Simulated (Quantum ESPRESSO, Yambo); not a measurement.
An input for Yambo 5.3.0 (Ti2CO2 (MXene monolayer)):

```
optics
bss
bse
em1s
dipoles
rim_cut
rim_w
RandQpts= 3000000
RandGvec= 100 RL
CUTGeo= "slab z"
RandGvecW= 9 RL
Chimod= "HARTREE"
BSKmod= "SEX"
BSEmod= "resonant"
BSSmod= "d"
BSENGexx= 20 Ry
BSENGBlk= 4 Ry
% BSEQptR
 1 | 1 |
%
% BSEBands
 18 | 24 |
%
% BEnRange
 0 | 4 | eV
%
% BDmRange
 0.05 | 0.05 | eV
%
BEnSteps= 81
% BLongDir
 1 | 0 | 0 |
%
% BndsRnXs
 9 | 37 |
%
NGsBlkXs= 4 Ry
% LongDrXs
 1 | 1 | 0 |
%
% KfnQP_E
 0.707 | 1.0 | 1.0 |
%
WRbsWF
FFTGvecs= 34 Ry
```

```sh
OMP_NUM_THREADS=2 mpirun -n 4 yambo -F bse8.in -J bse8 -C bse8 > bse8.log
```

The stored states that it reads are on a 15×15×1 mesh. The cell holds 5 atoms: 1 C, 2 Ti and 2 O. Its edges and angles: a = 3.029 Å, b = 3.029 Å, c = 18.000 Å, α = 90.0°, β = 90.0°, γ = 120.0°. Vacuum lies along c.

Question: How long will it take on 4 MPI ranks of Arm Neoverse V2, shared host, and how much memory?

It took 2.5 min; on shared hardware allow 74 s to 4.9 min. Peak host memory was 2.3 GiB.

The kernel grows as the square of the matrix size, and full diagonalisation as its cube.

[Paths, hosts, dates, memory and timing lines, banners, echoed tables and standing remarks are left out of the program output.]

[Logs are printed without paths, hosts, clocks, repeated set-up lines and the standing remarks that a program may print on its own settings, such as how far it seeks lower states.]

[Runs of the session that timed out or met a known fault of the program may be left out.]

[Hosts, paths, dates, database ids (printed as entryN), source tags and the programs' standing remarks are cut or masked in the printed files.]

[This study's Quantum ESPRESSO runs used version 7.5.]
